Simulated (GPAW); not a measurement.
Computed results, one entry a study.

## Settings that the conductance of a Si chain with one atom pushed 0.7 Å aside at constant bond length needs

The cell holds 11 atoms: 11 Si. Cell: a = 9.000 Å, b = 9.000 Å, c = 23.971 Å, α = 90.0°, β = 90.0°, γ = 90.0°. Regions: left lead, 5 atoms (5 Si); channel, 1 atom (1 Si); right lead, 5 atoms (5 Si). Vacuum lies along a and b. The structure is stacked along c, and the current runs across the ab planes.

```
method                                           : GPAW LCAO, PAW setups; Landauer transmission from Green's functions with principal layers (ASE), zero bias (and 1 further level or step)
program                                          : GPAW 26.7.0
settings of one run                              : DZP basis, PBE, grid spacing 0.2 Å, smearing width 0.1 eV, energies (-2, 2, 0.05) eV, broadening 0.0001 eV, 1×1×3 SCF mesh, 17 k-points along the leads, period 6.6 Å, temperature 77 K, bias (0.1, 0.2, 0.5, 1, 1.5, 2) V, offset 0.7 Å
cost                                             : 17 runs, 11 min in all on 1 thread of AMD EPYC 7R43, shared host (the runs of this entry)
notes                                            : The geometry was built from estimated bond lengths and not relaxed, so the numbers describe this model structure. The currents use the zero-bias T(E) throughout, which holds only while the bias is small against the distance to the nearest feature.
conductance at the base settings                 : 2.77 G₀
range over the k-points along the lead (2 to 30) : 2.77 to 2.77 G₀
range over the smearing (0.01 to 0.4 eV)         : 2.76 to 2.78 G₀
range over the density threshold (1.0e-6 to 0.1) : 2.76 to 2.77 G₀
range over the broadening (1.0e-6 to 0.05 eV)    : 1.73 to 2.77 G₀
```

At the base settings the conductance, averaged at 77 K, is 2.77 G₀. In the k-points along the lead, no value tried moves the conductance by 3 %.

[Logs are printed without paths, hosts, clocks, repeated set-up lines and the standing remarks that a program may print on its own settings, such as how far it seeks lower states.]

[Hosts, paths, dates, database ids (printed as entryN), source tags and the programs' standing remarks are cut or masked in the printed files.]
